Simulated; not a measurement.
# SnPb (model cell, started as rocksalt type): a soft mode frozen in, part 2 of 3

Wanted: the energy along a soft mode of SnPb (model cell, started as rocksalt type) and the structure at the end.

DFT PBEsol, scalar-relativistic, plane waves, PAW; PAW set soft_1.

So far, highest frequency on the path or at a solved wavevector (cm⁻¹): step 2 (the dispersion) 113. Also lowest frequency on the path (cm⁻¹): step 2 -26.3.

The structure was built from a prototype and need not be the compound's stable phase.

## 5. Energy along the mode, all amplitudes (two of the runs are shown above)

An imaginary frequency means negative curvature, so the energy should fall and then rise again as anharmonic terms take over.

Numbers from this step:

```
depth at the lowest point sampled  : 20.25 meV/atom
largest atomic shift at that point : 0.6 Å
```

Table of energy from the parent by largest atomic shift:

```tsv
largest atomic shift (Å)	energy from the parent (meV/atom)
0.000	0
0.040	-0.206
0.080	-0.831
0.140	-2.59
0.220	-6.51
0.320	-12.3
0.450	-17.7
0.600	-20.3
```

Displacement at unit largest shift by atom:

```tsv
atom	x (Å)	y (Å)	z (Å)	size
Pb1	0.000	-0.693	-0.693	0.980
Pb2	0.000	0.693	0.693	0.980
Sn3	0.000	0.707	0.707	1.000
Sn4	0.000	-0.707	-0.707	1.000
```

The lowest of the steps tried is the last one, at 0.6 Å, 20.3 meV/atom below the parent; the bottom of the well need not coincide with a step.

## 6. Relaxation from the frozen mode

Starting from the lowest point found, all atoms and the cell are let go, so that strain and other modes of the same symmetry can join in.

Input file input.yaml:

```yaml
crystal:
  lattice:
    - [0.0, -3.1111967091, -3.1111967091]
    - [0.0, 3.1111967091, -3.1111967091]
    - [6.2223934182, 0.0, 0.0]
  atoms:
    - { symbol: Pb, position: [0.6336840315, 0.5, 0.5] }
    - { symbol: Pb, position: [-0.1336840315, 0.0, 0.0] }
    - { symbol: Sn, position: [0.3636331584, 0.5, 0.0] }
    - { symbol: Sn, position: [0.1363668416, 0.0, 0.5] }
kpoints:
  mp_grid: { grid: [10, 10, 8] }
hamiltonian:
  xc: pbesol
  pseudopotentials: { kind: paw, paw: { folder: soft_1 }, xc_functional: pbe }
scf:
  occupations: { method: methfessel_paxton, width: 0.2 }
output:
  forces: true
  stress: true
  eigenvalues: true
relax:
  adjacent_minimum: "off"
  f_tol: 0.002
  max_steps: 120
  cell: { stress_tol: 0.03 }
```

On the command line:

```sh
> dft run input.yaml --threads 4 --pin off --max-ram 10240MiB --backend cpu --events-out ev --progress --plain --runs-dir out
```

Numbers of over 12 decimals in the logs are rounded to 6 here.

Output:

```text
[...]
Crystal: 4 atoms, lattice volume = 120.460 Å³
Basis set: ecut = 420 eV, 2405 PW (Γ), exchange–correlation on 60×60×90 points (8 copies of the dense FFT grid, shifted against one another)
Bands: 34, of which v1, the nominal top of the filled ones, is band 28 counted from 1 (27 counted from 0)
Symmetry: 8 space group operations
[...]
k-points: 180 of 800
[...]
SCF iter   1: F=—  HF=-35413.974377 eV  |F-HF|=—  |Δ(HF+E_count)|=         —  Δρ=2.07e-2  dr2=1.19e0  ethr=3.10e-3  ⟨swp⟩=6.9  Hψ=28206  notcnv=0
[...]
SCF iter   8: F=-35413.529678 eV  HF=-35413.529678 eV  |F-HF|=3.08e-9  |Δ(HF+E_count)|=   2.77e-8  S|Δr|=    0.00e0  Δρ=3.29e-6  dr2=1.79e-8  ethr=1.79e-10  ⟨swp⟩=9.9  Hψ=31390  notcnv=0
SCF 1 converged in 8 iterations: F = -35413.529678 eV  dr2 = 1.79e-8
[...]
relax step   1: F+E_penalty+E_count = -35413.52967838 eV  Δ(F+E_penalty+E_count) = +0.000e0 eV  max|allowed force component| = 1.762e-2 eV/Å  Δτ_max = 0.0000 Å  P = -0.805 GPa  Ω = 120.460 Å³  (8 SCF iters, dr2 threshold 1.00e-7 eV, accepted)
Crystal: 4 atoms, lattice volume = 116.372 Å³
Basis set: ecut = 420 eV, 2311 PW (Γ), exchange–correlation on 60×60×90 points (8 copies of the dense FFT grid, shifted against one another)
[...]
SCF iter   6: F=-35413.666091 eV  HF=-35413.666091 eV  |F-HF|=4.14e-8  |Δ(HF+E_count)|=   1.54e-7  S|Δr|=    0.00e0  Δρ=8.83e-6  dr2=1.14e-7  ethr=7.14e-10  ⟨swp⟩=7.4  Hψ=29701  notcnv=0
SCF 2 converged in 6 iterations: F = -35413.666091 eV  dr2 = 1.14e-7
relax step   2: F+E_penalty+E_count = -35413.66609091 eV  Δ(F+E_penalty+E_count) = -1.364e-1 eV  max|allowed force component| = 4.714e-2 eV/Å  Δτ_max = 0.0488 Å  P = +0.267 GPa  Ω = 116.372 Å³  energy of the carried Pulay correction = +4.590e-4 eV  (6 SCF iters, dr2 threshold 4.00e-7 eV, accepted)
Crystal: 4 atoms, lattice volume = 116.983 Å³
Basis set: ecut = 420 eV, 2299 PW (Γ), exchange–correlation on 60×60×90 points (8 copies of the dense FFT grid, shifted against one another)
[...]
SCF iter   6: F=-35413.763409 eV  HF=-35413.763409 eV  |F-HF|=4.75e-8  |Δ(HF+E_count)|=   1.34e-7  S|Δr|=    0.00e0  Δρ=1.16e-5  dr2=1.88e-7  ethr=7.14e-10  ⟨swp⟩=7.4  Hψ=29783  notcnv=0
SCF 3 converged in 6 iterations: F = -35413.763409 eV  dr2 = 1.88e-7
relax step   3: F+E_penalty+E_count = -35413.76340907 eV  Δ(F+E_penalty+E_count) = -9.732e-2 eV  max|allowed force component| = 1.272e-1 eV/Å  Δτ_max = 0.0854 Å  P = -0.286 GPa  Ω = 116.983 Å³  energy of the carried Pulay correction = +3.887e-4 eV  (6 SCF iters, dr2 threshold 4.00e-7 eV, accepted)
[... from here on, the SCF cycles and remarks between the steps are left out ...]
relax step   4: F+E_penalty+E_count = -35413.83755840 eV  Δ(F+E_penalty+E_count) = -7.415e-2 eV  max|allowed force component| = 3.498e-2 eV/Å  Δτ_max = 0.1940 Å  P = +0.847 GPa  Ω = 112.757 Å³  energy of the carried Pulay correction = +8.878e-4 eV  (7 SCF iters, dr2 threshold 4.00e-7 eV, accepted)
relax step   5: F+E_penalty+E_count = -35413.89344294 eV  Δ(F+E_penalty+E_count) = -5.588e-2 eV  max|allowed force component| = 2.421e-2 eV/Å  Δτ_max = 0.1898 Å  P = -0.485 GPa  Ω = 114.744 Å³  energy of the carried Pulay correction = +6.493e-4 eV  (7 SCF iters, dr2 threshold 4.00e-7 eV, accepted)
relax step   6: F+E_penalty+E_count = -35413.90598483 eV  Δ(F+E_penalty+E_count) = -1.254e-2 eV  max|allowed force component| = 1.189e-1 eV/Å  Δτ_max = 0.1571 Å  P = +0.813 GPa  Ω = 112.214 Å³  energy of the carried Pulay correction = +9.543e-4 eV  (7 SCF iters, dr2 threshold 4.00e-7 eV, accepted)
relax step   7: F+E_penalty+E_count = -35413.91319763 eV  Δ(F+E_penalty+E_count) = -7.213e-3 eV  max|allowed force component| = 8.186e-2 eV/Å  Δτ_max = 0.1957 Å  P = +1.123 GPa  Ω = 111.147 Å³  energy of the carried Pulay correction = +1.086e-3 eV  (7 SCF iters, dr2 threshold 4.00e-7 eV, accepted)
relax step   8: F+E_penalty+E_count = -35413.93640671 eV  Δ(F+E_penalty+E_count) = -2.321e-2 eV  max|allowed force component| = 2.701e-3 eV/Å  Δτ_max = 0.0708 Å  P = +0.021 GPa  Ω = 113.387 Å³  energy of the carried Pulay correction = +8.115e-4 eV  (6 SCF iters, dr2 threshold 4.00e-7 eV, accepted)
relax step   9: F+E_penalty+E_count = -35413.94046621 eV  Δ(F+E_penalty+E_count) = -4.060e-3 eV  max|allowed force component| = 4.251e-4 eV/Å  Δτ_max = 0.0020 Å  P = +0.001 GPa  Ω = 113.531 Å³  energy of the carried Pulay correction = +7.942e-4 eV  (5 SCF iters, dr2 threshold 3.01e-7 eV, accepted)
relax step  10: F+E_penalty+E_count = -35413.94151097 eV  Δ(F+E_penalty+E_count) = -1.045e-3 eV  max|allowed force component| = 1.234e-4 eV/Å  Δτ_max = 0.0004 Å  P = +0.062 GPa  Ω = 113.493 Å³  energy of the carried Pulay correction = +7.987e-4 eV  (4 SCF iters, dr2 threshold 2.34e-7 eV, accepted)
relax step  11: F+E_penalty+E_count = -35413.94227065 eV  Δ(F+E_penalty+E_count) = -7.597e-4 eV  max|allowed force component| = 2.204e-4 eV/Å  Δτ_max = 0.0001 Å  P = -0.005 GPa  Ω = 113.604 Å³  energy of the carried Pulay correction = +7.853e-4 eV  (3 SCF iters, dr2 threshold 2.19e-7 eV, accepted)
relax step  12: F+E_penalty+E_count = -35413.94230148 eV  Δ(F+E_penalty+E_count) = -3.082e-5 eV  max|allowed force component| = 2.080e-4 eV/Å  Δτ_max = 0.0001 Å  P = +0.000 GPa  Ω = 113.599 Å³  energy of the carried Pulay correction = +7.860e-4 eV  (4 SCF iters, dr2 threshold 5.66e-9 eV, accepted)
Basis set: ecut = 420 eV, 2205 PW (Γ), exchange–correlation on 72×72×72 points (8 copies of the dense FFT grid, shifted against one another)
[...]
SCF iter   6: F=-35413.942850 eV  HF=-35413.942850 eV  |F-HF|=0.00e0  |Δ(HF+E_count)|=  7.28e-12  S|Δr|=    0.00e0  Δρ=5.47e-8  dr2=2.79e-12  ethr=1.00e-12  ⟨swp⟩=6.9  Hψ=30157  notcnv=0
SCF 13 converged in 6 iterations: F = -35413.942850 eV  dr2 = 2.79e-12
relax step  13: F+E_penalty+E_count = -35413.94284953 eV  Δ(F+E_penalty+E_count) = -5.481e-4 eV  max|allowed force component| = 2.080e-4 eV/Å  Δτ_max = 0.0000 Å  P = -0.001 GPa  Ω = 113.599 Å³  stress off target by 1.29e-2 GPa  SCF on the basis re-selected at this cell (its energy is not comparable with the rows above)  (6 SCF iters)
basis re-selected at this cell: Δ(F+E_penalty+E_count) = -5.481e-4 eV, ΔP = -0.001 GPa vs the last step (what re-selecting the basis moved, of the pressure what is left beyond the Pulay correction that the steps carried, after the strain that the cell walked since its last selection, with what the two solves' SCF thresholds leave and, on support functions, any second-order correction that the steps lacked; it is no measure of the basis error at this ecutwfc). The dense FFT grid was sized anew with the basis: this SCF ran on 36×36×36 points, the steps before it on 30×30×45, so part of this shift can come from that change (see relax.cell in the input reference). [rest of the remark cut]
SCF converged after 6 iterations
[...]
Free energy (F): -35413.942850 eV
[...]
Internal energy: -35413.947139 eV  (E = F + TS)
E sigma→0 (E₀):  -35413.943922 eV
Entropy (-TS):   0.004289 eV (1.072 meV/atom)
Fermi energy:    11.103163 eV
[...]
--- Forces (eV/Å), atoms counted from 1 ---
  atom   1  Pb     0.00000000     0.00006434     0.00006434
  atom   2  Pb     0.00000000    -0.00006434    -0.00006434
  atom   3  Sn     0.00000000    -0.00020799    -0.00020799
  atom   4  Sn     0.00000000     0.00020799     0.00020799
  max |Σ_I F_I| component: 0.00e0 eV/Å
--- Stress (GPa, compression-positive) ---
       -0.012939      -0.000000       0.000000
       -0.000000       0.005167       0.001051
        0.000000       0.001051       0.005167
  P = ⅓ Tr σ = -0.0009 GPa (-0.009 kbar)
--- Band table (eV; the first three rows and the last of 180) ---
  k-point 0: bands = [... 24 lower, 7.5018, 7.6128, 7.6382, 12.9094, 13.0154, 13.1014, 13.1554, 13.2772, ... 2 higher]
  k-point 1: bands = [... 24 lower, 7.7361, 7.7615, 8.4652, 12.5163, 12.5188, 12.6591, 12.7086, 13.4015, ... 2 higher]
  k-point 2: bands = [... 24 lower, 8.1007, 8.1265, 10.1247, 11.5083, 11.5377, 11.9151, 11.9606, 13.7526, ... 2 higher]
  k-point 179: bands = [... 24 lower, 6.5865, 6.5865, 6.6147, 6.6147, 16.4159, 16.4159, 16.7145, 16.7145, ... 2 higher]
--- Relaxed structure (12 steps of the walk, 12 accepted, 1 SCFs on fresh bases) ---
  F+E_penalty+E_count = -35413.94284953 eV   max|allowed force component| = 2.080e-4 eV/Å   (the final SCF, on the basis selected at the relaxed cell)
  cell:  # Å, volume = 113.5986 Å³
    - [0, -3.403155, -3.403155]
    - [0, 3.413065, -3.413065]
    - [4.890086, 0, 0]
  atoms:
    - { symbol: Pb, position: [0.750037, 0.5, 0.5] }
    - { symbol: Pb, position: [-0.250037, 0.0, 0] }
    - { symbol: Sn, position: [0.249959, 0.5, 0] }
    - { symbol: Sn, position: [0.250041, 0.0, 0.5] }
```

Wall time 2.4 min (4 threads of Arm Neoverse V1, shared host); peak memory 0.83 GiB.

Step by step:

```tsv
step	energy less that of the first step (eV)	largest force component (eV/Å)	pressure (GPa)	volume (Å³)
1	0.0000	0.0176	-0.80	120.46
2	-0.1364	0.0471	0.27	116.37
3	-0.2337	0.1272	-0.29	116.98
4	-0.3079	0.0350	0.85	112.76
5	-0.3638	0.0242	-0.49	114.74
6	-0.3763	0.1189	0.81	112.21
7	-0.3835	0.0819	1.12	111.15
8	-0.4067	0.0027	0.02	113.39
9	-0.4108	0.0004	0.00	113.53
10	-0.4118	0.0001	0.06	113.49
11	-0.4126	0.0002	-0.01	113.60
12	-0.4126	0.0002	0.00	113.60
13*	-0.4132	0.0002	0.00	113.60
```

Relaxation steps marked * repeat the geometry before them on a plane-wave basis chosen anew for their cell, so energy and pressure can jump there.

The run keeps the 8 symmetry operations that it works with, so distortions that break them were not tested.

```tsv
cell as run	before	after	change
a (Å)	4.400	4.813	+9.4 %
b (Å)	4.400	4.827	+9.7 %
c (Å)	6.222	4.890	-21.4 %
volume (Å³/atom)	30.11	28.40	-5.7 %
```

The atoms that moved most (Å, as changes of fractional coordinates times the final cell):

```tsv
atom	dx	dy	dz	length
Pb1	0.000	-0.396	-0.396	0.560
Pb2	0.000	0.396	0.396	0.560
Sn3	0.000	0.387	0.387	0.547
Sn4	0.000	-0.387	-0.387	0.547
```

Final coordinates:

```cif
data_structure
_symmetry_space_group_name_H-M 'P 1'
_symmetry_Int_Tables_number 1
_cell_length_a 4.8128
_cell_length_b 4.8268
_cell_length_c 4.8901
_cell_angle_alpha 90.000
_cell_angle_beta 90.000
_cell_angle_gamma 90.000
_cell_volume 113.60
loop_
_atom_site_label
_atom_site_type_symbol
_atom_site_fract_x
_atom_site_fract_y
_atom_site_fract_z
_atom_site_occupancy
Pb1 Pb 0.75004 0.50000 0.50000 1
Pb2 Pb 0.74996 0.00000 0.00000 1
Sn3 Sn 0.24996 0.50000 0.00000 1
Sn4 Sn 0.25004 0.00000 0.50000 1
```

Numbers from this step:

```yaml
pressure: -8.69e-4 GPa
volume_per_atom: 28.40 Å³
```

The distorted start has space group Pmmn; the relaxation ends in Cmmm.

## 7. The new phase in its own primitive cell

The relaxed structure is symmetrised, reduced to its primitive cell and relaxed tightly, as its phonons need.

System of this step: SnPb (model cell, started as rocksalt type). The structure is orthorhombic, space group Cmmm (No. 65). Conventional cell: a = 4.827 Å, b = 4.890 Å, c = 4.813 Å, α = 90.00°, β = 90.00°, γ = 90.00°. Nearest to Pb lie 8 Sn at 3.41 to 3.43 Å and 4 Pb at 3.44 Å. Nearest to Sn lie 8 Pb at 3.41 to 3.43 Å and 4 Sn at 3.44 Å. Farther neighbours are not listed.

input.yaml, the sections that differ from step 6:

```yaml
crystal:
  lattice:
    - [2.4134015662, -2.4450432007, 0.0]
    - [2.4134015662, 2.4450432007, 0.0]
    - [0.0, 0.0, 4.8127884664]
  atoms:
    - { symbol: Pb, position: [0.0, 0.0, 0.5] }
    - { symbol: Sn, position: [0.5, 0.5, 0.0] }
kpoints:
  mp_grid: { grid: [12, 12, 10] }
relax:
  adjacent_minimum: "off"
  f_tol: 0.001
  max_steps: 60
  cell: { stress_tol: 0.01 }
# hamiltonian, scf, output: as in step 6
```

Output:

```text
[...]
Crystal: 2 atoms, lattice volume = 56.799 Å³
Basis set: ecut = 420 eV, 1097 PW (Γ), exchange–correlation on 48×48×72 points (8 copies of the dense FFT grid, shifted against one another)
Bands: 18, of which v1, the nominal top of the filled ones, is band 14 counted from 1 (13 counted from 0)
Symmetry: 8 space group operations
[...]
k-points: 258 of 1440
[...]
k-point 257: bands = [... 10 lower, 4.5632, 6.2897, 9.4766, 9.4783, 9.5518, 9.5534, 10.9241, 11.0832, ... 4 higher]
--- Relaxed structure (6 steps of the walk, 6 accepted, 1 SCFs on fresh bases) ---
[...]
cell:  # Å, volume = 56.7347 Å³
    - [2.445855, -2.445393, 0]
    - [2.445855, 2.445393, 0]
    - [0, 0, 4.742852]
  atoms:
    - { symbol: Pb, position: [0, 0, 0.500000] }
    - { symbol: Sn, position: [0.500000, 0.500000, 0] }
[key lines of the parts left out:]
SCF converged after 7 iterations
Free energy (F): -17706.963560 eV
Fermi energy:    11.084636 eV
P = ⅓ Tr σ = -0.0009 GPa (-0.009 kbar)
```

Elapsed: 29 s, on 4 threads; peak memory 0.57 GiB; 1.9 min of CPU time.

The steps of the relaxation:

```tsv
step	energy less that of the first step (eV)	largest force component (eV/Å)	pressure (GPa)	volume (Å³)
1	0.0000	0.0000	-0.03	56.80
2	-0.0015	0.0000	0.00	56.75
3	-0.0020	0.0000	-0.02	56.76
4	-0.0020	0.0000	0.00	56.73
5	-0.0021	0.0000	-0.03	56.77
6	-0.0021	0.0000	0.00	56.73
7*	-0.0021	0.0000	0.00	56.73
```

Relaxation steps marked * repeat the geometry before them on a plane-wave basis chosen anew for their cell, so energy and pressure can jump there.

The run keeps the 8 symmetry operations that it works with, so distortions that break them were not tested.

```tsv
cell as run	before	after	change
a (Å)	3.436	3.459	+0.7 %
b (Å)	3.436	3.459	+0.7 %
c (Å)	4.813	4.743	-1.5 %
γ (°)	90.75	89.99	-0.8 %
volume (Å³/atom)	28.40	28.37	-0.1 %
```

The relaxed structure:

```xyz
2
Lattice="2.4459 -2.4454 0.0000 2.4459 2.4454 0.0000 0.0000 0.0000 4.7429" Properties=species:S:1:pos:R:3 pbc="T T T"
Pb    0.0000    0.0000    2.3714
Sn    2.4459    0.0000    0.0000
```

This step gave:

* pressure: -9.05e-4 GPa
* volume per atom: 28.37 Å³

The forces vanish by symmetry and the pressure is -0.001 GPa, within the tolerances set. The cell now holds 28.37 Å³/atom.

[end of part 2 of 3]

[Logs are printed without paths, hosts, clocks, repeated set-up lines and the standing remarks that a program may print on its own settings, such as how far it seeks lower states.]

[Hosts, paths, dates, database ids (printed as entryN), source tags and the programs' standing remarks are cut or masked in the printed files.]
